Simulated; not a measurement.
**From PBE to G0W0: Ge2WN4 (MoSi2N4-type monolayer)**

Aim: the quasiparticle gap of Ge2WN4 (MoSi2N4-type monolayer), starting from PBE.

Main program and level: unnamed code; PBE, then G0W0 on it, plane waves, PAW.

Most raw output is cut from this account.

## (1) The starting structure

The cell holds 7 atoms: 1 W, 4 N and 2 Ge. Its edges and angles: a = 3.023 Å, b = 3.023 Å, c = 38.000 Å, α = 90.0°, β = 90.0°, γ = 120.0°. Vacuum lies along c.

The structure was relaxed with PBE. The runs that relaxed it are not among those shown. Spin-orbit coupling is left out unless a step names it. The Coulomb interaction is cut off across the vacuum.

## (2) The PBE band structure

The cheap functional maps the bands first; the places of the edges decide which points the dearer methods must see.

This step: DFT, PBE, plane waves, PAW; PAW set soft_1.

Input file input.yaml:

```yaml
crystal:
  lattice:
    - [3.0225679901, 0.0, 0.0]
    - [-1.511283995, 2.6176206641, 0.0]
    - [0.0, 0.0, 38.0]
  atoms:
    - { symbol: W, position: [0.0, 0.0, 0.5] }
    - { symbol: "N", position: [0.3333333333, 0.6666666667, 0.5320268673] }
    - { symbol: "N", position: [0.3333333333, 0.6666666667, 0.4679731327] }
    - { symbol: Ge, position: [0.3333333333, 0.6666666667, 0.5814330809] }
    - { symbol: Ge, position: [0.3333333333, 0.6666666667, 0.4185669191] }
    - { symbol: "N", position: [0.6666666667, 0.3333333333, 0.5976206751] }
    - { symbol: "N", position: [0.6666666667, 0.3333333333, 0.4023793249] }
  periodic: [true, true, false]
kpoints:
  mp_grid: { grid: [9, 9, 1] }
  band_path:
    path:
      - [0, 0, 0]
      - [0.5, 0, 0]
      - [0.3333333333333, 0.3333333333333, 0]
      - [0, 0, 0]
    npoints: 10
hamiltonian:
  xc: pbe
  pseudopotentials: { kind: paw, paw: { folder: soft_1 } }
scf:
  occupations: { method: fermi_dirac, width: 0.02 }
  n_extra_bands: 6
output:
  eigenvalues: true
  write_density: true
  write_potential: true
  elf: true
  volumetric_format: npy
```

Command:

```console
$ dft run input.yaml --threads 4 --pin off --max-ram 17510MiB --backend cpu --events-out ev --progress --plain --runs-dir out
```

Wall time 12 s (4 threads of Arm Neoverse V1, shared host); peak memory 0.69 GiB.

Numbers from this step:

```
filled bands                    : 31
gap                             : 1.261 eV
valence top at                  : k = (0.033, 0.033, 0.000)
conduction bottom at            : K
least direct gap                : 1.764 eV
cell height                     : 38 Å
thickness between outer atoms   : 7.419 Å
ionisation potential (top face) : 5.296 eV
electron affinity (top face)    : 4.035 eV
```

The gap is indirect, with the least direct gap 0.50 eV higher.

The electronic bands at the labelled points (eV, zero at the top of the highest nominally filled band):

```csv
point,band 28,band 29,band 30,band 31,band 32,band 33,band 34,band 35
Γ,-2.86,-2.86,-2.17,-0.06,1.79,1.82,2.92,2.92
halfway,-3.49,-3.42,-2.23,-1.02,2.31,2.79,2.87,3.73
M,-3.09,-2.60,-2.23,-1.20,2.23,2.68,3.10,3.24
halfway,-3.55,-2.82,-2.38,-0.99,2.14,3.39,3.42,4.11
K,-3.24,-2.77,-2.61,-0.59,1.26,3.56,4.41,5.00
halfway,-3.25,-3.12,-2.27,-1.21,2.44,3.02,3.05,4.55
Γ,-2.86,-2.86,-2.17,-0.06,1.79,1.82,2.92,2.92
```

Electrostatic potential energy in the ca plane at fractional y = 0.667, with atoms of N and Ge within 0.2 Å of it. With pseudopotentials it is smooth inside the atoms' cores, unlike the true potential.

Values in eV, 5 rows by 16 columns, each cell a mean:
```
  0   0   0   0   0   0   0  -4  -8  -4  -6 -25 -13  -3  -7  -7
  0   0   0   0   0   0   0  -5 -15  -7  -7 -18 -11  -5 -14 -10
  0   0   0   0   0   0  -1 -11 -27 -19 -32 -10 -25 -22 -26 -21
  0   0   0   0   0   0  -1 -13 -26 -23 -39 -10 -30 -27 -26 -22
  0   0   0   0   0   0  -1  -7 -22 -11 -12 -14 -13  -9 -20 -14
```
Columns run along c (16.0 Å, from fractional 0.20 to 0.62 of the cell; values clipped at the 3rd and 97th percentile), rows up along a (3.0 Å). Atoms in or near the plane, at fractional coordinates: N at (0.53, 0.33), N at (0.47, 0.33), Ge at (0.58, 0.33), Ge at (0.42, 0.33).

ELF in the ca plane at fractional y = 0.667, with atoms of N and Ge within 0.2 Å of it. It is the smooth field of the valence electrons, not physical close to the nuclei.

Ten even steps from '0' (0.00) to '9' (0.80), each cell a mean:
```
00000000012567764201221353122112477765210000
00000000012577764201111353111102577775210000
00000000001356654324674222476423466653100000
00000000000124433358999414999853334321000000
00000000000013222379648525846973222310000000
00000000000013222379538526835973222310000000
00000000000123322369999414999963223321000000
00000000001245654335785222587533456542100000
```
Columns run along c (16.0 Å, from fractional 0.27 to 0.69 of the cell), rows up along a (3.0 Å). Atoms in or near the plane, at fractional coordinates: N at (0.53, 0.33), N at (0.47, 0.33), Ge at (0.58, 0.33), Ge at (0.42, 0.33).

## (3) G0W0 on the 6×6×1 mesh

G0W0 replaces the xc potential by the self-energy, built once from these orbitals. Only a window of levels is corrected, while the sums run over the empty bands that the input names. This step takes PAW set soft_1 files.

This step: G0W0 on PBE, plane waves, PAW; PAW set soft_1.

input.yaml, the sections that differ from step 2:

```yaml
kpoints:
  mp_grid: { grid: [6, 6, 1] }
scf:
  occupations: { method: fixed }
  convergence: { dr2_threshold: 1.0e-10 }
gw:
  n_empty_bands: 357
  ecut_chi: 65.0
  qp_bands: [v2, c2]
  qp_kpoints: band_edges
  screening: { model: contour_deformation }
# crystal, hamiltonian: as in step 2
# output: removed
```

It took 4.2 min on 4 threads; peak memory 3.4 GiB.

Numbers from this step:

| Quantity | Value |
| --- | --- |
| bands summed | 388 |
| plane waves in the screening matrix | 295 |
| q-points in the mesh | 36 |
| G0W0 gap on the mesh | 1.882 eV |
| k of the valence top | 0, 0, 0 |
| k of the conduction bottom | 0.3333, 0.3333, 0 |
| starting gap on the mesh | 1.315 eV |
| Z at the valence top | 0.7622 |
| Z at the conduction bottom | 0.7543 |
| least direct G0W0 gap on the computed points | 2.538 eV |

The gap on the mesh goes from 1.31 eV to 1.88 eV, a correction of +0.57 eV. Between the two edge states, bare exchange in place of the xc potential would open the gap by 4.09 eV, and correlation takes back 3.53 eV. The start differs from the 1.26 eV found before because this mesh misses an edge.

Limits: finite bands, cutoff and mesh; coarse mesh for a sheet; no spin-orbit coupling. v1 is the top filled band, c1 the lowest empty one. Levels before and after the correction, in eV, zero at the valence-band top of each column:

```csv
,conduction bottom,valence top
Kohn-Sham,1.31,0.00
G0W0,1.88,0.00
```

```csv
,level,occupation,energy (eV)
Kohn-Sham,Γ v2,2,-2.105
Kohn-Sham,Γ v1,2,0.000
Kohn-Sham,Γ c1,0,1.851
Kohn-Sham,Γ c2,0,1.885
Kohn-Sham,(0.333 0.333 0) v2,2,-2.545
Kohn-Sham,(0.333 0.333 0) v1,2,-0.532
Kohn-Sham,(0.333 0.333 0) c1,0,1.315
Kohn-Sham,(0.333 0.333 0) c2,0,3.621
G0W0,Γ v2,2,-2.541
G0W0,Γ v1,2,0.000
G0W0,Γ c1,0,2.763
G0W0,Γ c2,0,2.681
G0W0,(0.333 0.333 0) v2,2,-3.182
G0W0,(0.333 0.333 0) v1,2,-0.656
G0W0,(0.333 0.333 0) c1,0,1.882
G0W0,(0.333 0.333 0) c2,0,4.442
```

The parts of the quasiparticle energy at the two band edges (eV; QP = start + Σx + Σc − Vxc):

```csv
run,edge,start,Σx,Σc,Vxc,Z,QP
G0W0,valence top,-5.36,-19.04,0.42,-18.78,0.76,-5.20
G0W0,conduction bottom,-4.05,-16.48,-3.11,-20.32,0.75,-3.31
```

The mesh misses an edge: the PBE gap is 1.31 eV on it and 1.26 eV over path and its own mesh together. Taking the shift of +0.57 eV as rigid gives 1.83 eV for the zone.

## (4) What spin-orbit coupling does to the gap

The many-body steps leave out spin-orbit coupling, so its effect is taken from a two-component run, with twice the bands.

This step: DFT, PBE with spin-orbit coupling, plane waves, PAW; PAW set soft_1.

input.yaml, as its differences from that of step 3:

```diff
@@ -15,14 +15,20 @@
 kpoints:
-  mp_grid: { grid: [6, 6, 1] }
+  mp_grid: { grid: [9, 9, 1] }
+  band_path:
+    path:
+      - [0, 0, 0]
+      - [0.5, 0, 0]
+      - [0.3333333333333, 0.3333333333333, 0]
+      - [0, 0, 0]
+    npoints: 10
 hamiltonian:
   xc: pbe
-  pseudopotentials: { kind: paw, paw: { folder: soft_1 } }
+  pseudopotentials: { kind: paw_fr, paw: { folder: soft_1 } }
 scf:
-  occupations: { method: fixed }
-  convergence: { dr2_threshold: 1.0e-10 }
-gw:
-  n_empty_bands: 357
-  ecut_chi: 65.0
-  qp_bands: [v2, c2]
-  qp_kpoints: band_edges
-  screening: { model: contour_deformation }
+  occupations: { method: fermi_dirac, width: 0.02 }
+  n_extra_bands: 12
+magnetization:
+  noncollinear: true
+  spin_orbit: true
+output:
+  eigenvalues: true
```

It took 86 s on 4 threads; peak memory 2.1 GiB.

This step gave:

* filled bands: 62
* gap: 1.245 eV
* valence top at: k = (0.033, 0.033, 0.000)
* conduction bottom at: K
* least direct gap: 1.602 eV
* cell height: 38 Å
* thickness between outer atoms: 7.419 Å
* ionisation potential (top face): 5.297 eV
* electron affinity (top face): 4.053 eV

The gap stands −0.02 eV against PBE.

With spin-orbit coupling the PBE gap goes from 1.261 eV to 1.245 eV, a change of −0.017 eV, read at the same corners and edge points and on the mesh. Added to the G0W0 gap, 1.829 eV (1.882 eV on the mesh, less 0.053 eV for edges off it), it gives 1.812 eV.

## (5) Results

```
PBE gap                              : 1.26 eV, indirect
G0W0 gap on the mesh                 : 1.88 eV, from k = Γ to k = (0.333, 0.333, 0.000)
G0W0 gap over the zone (rigid shift) : 1.83 eV
with the spin-orbit change           : 1.81 eV
GW settings                          : 6×6×1 mesh, 357 empty bands, screening to 65 eV, PAW set soft_1 files
known limits                         : not at the basis limit; coarse mesh for a sheet
```

In words: G0W0 changes the gap by +0.57 eV, from 1.31 eV to 1.88 eV on the mesh: the valence edge shifts by +0.16 eV and the conduction edge by +0.73 eV on the run's own scale; in a sheet such absolute shifts are far from their band limit. Z is 0.76 and 0.75 at the edges, as usual for well-defined quasiparticles. The GW step took 4.2 min, about 21 times the 12 s of the PBE step. Bands and cutoff are finite, so the gap is not at the basis limit. The miss can reach some tenths of an eV and take either sign; the mesh is an error of its own. The mesh in the plane is coarse for a sheet; gap and any exciton binding can still move on denser ones.

[Paths, hosts, dates, memory and timing lines, banners, echoed tables and standing remarks are left out of the program output.]

[Logs are printed without paths, hosts, clocks, repeated set-up lines and the standing remarks that a program may print on its own settings, such as how far it seeks lower states.]

[Runs of the session that timed out or met a known fault of the program may be left out.]

[Cells called generated may have been cut or substituted from an entry of the Crystallography Open Database or the Materials Project.]

[Hosts, paths, dates, database ids (printed as entryN), source tags and the programs' standing remarks are cut or masked in the printed files.]
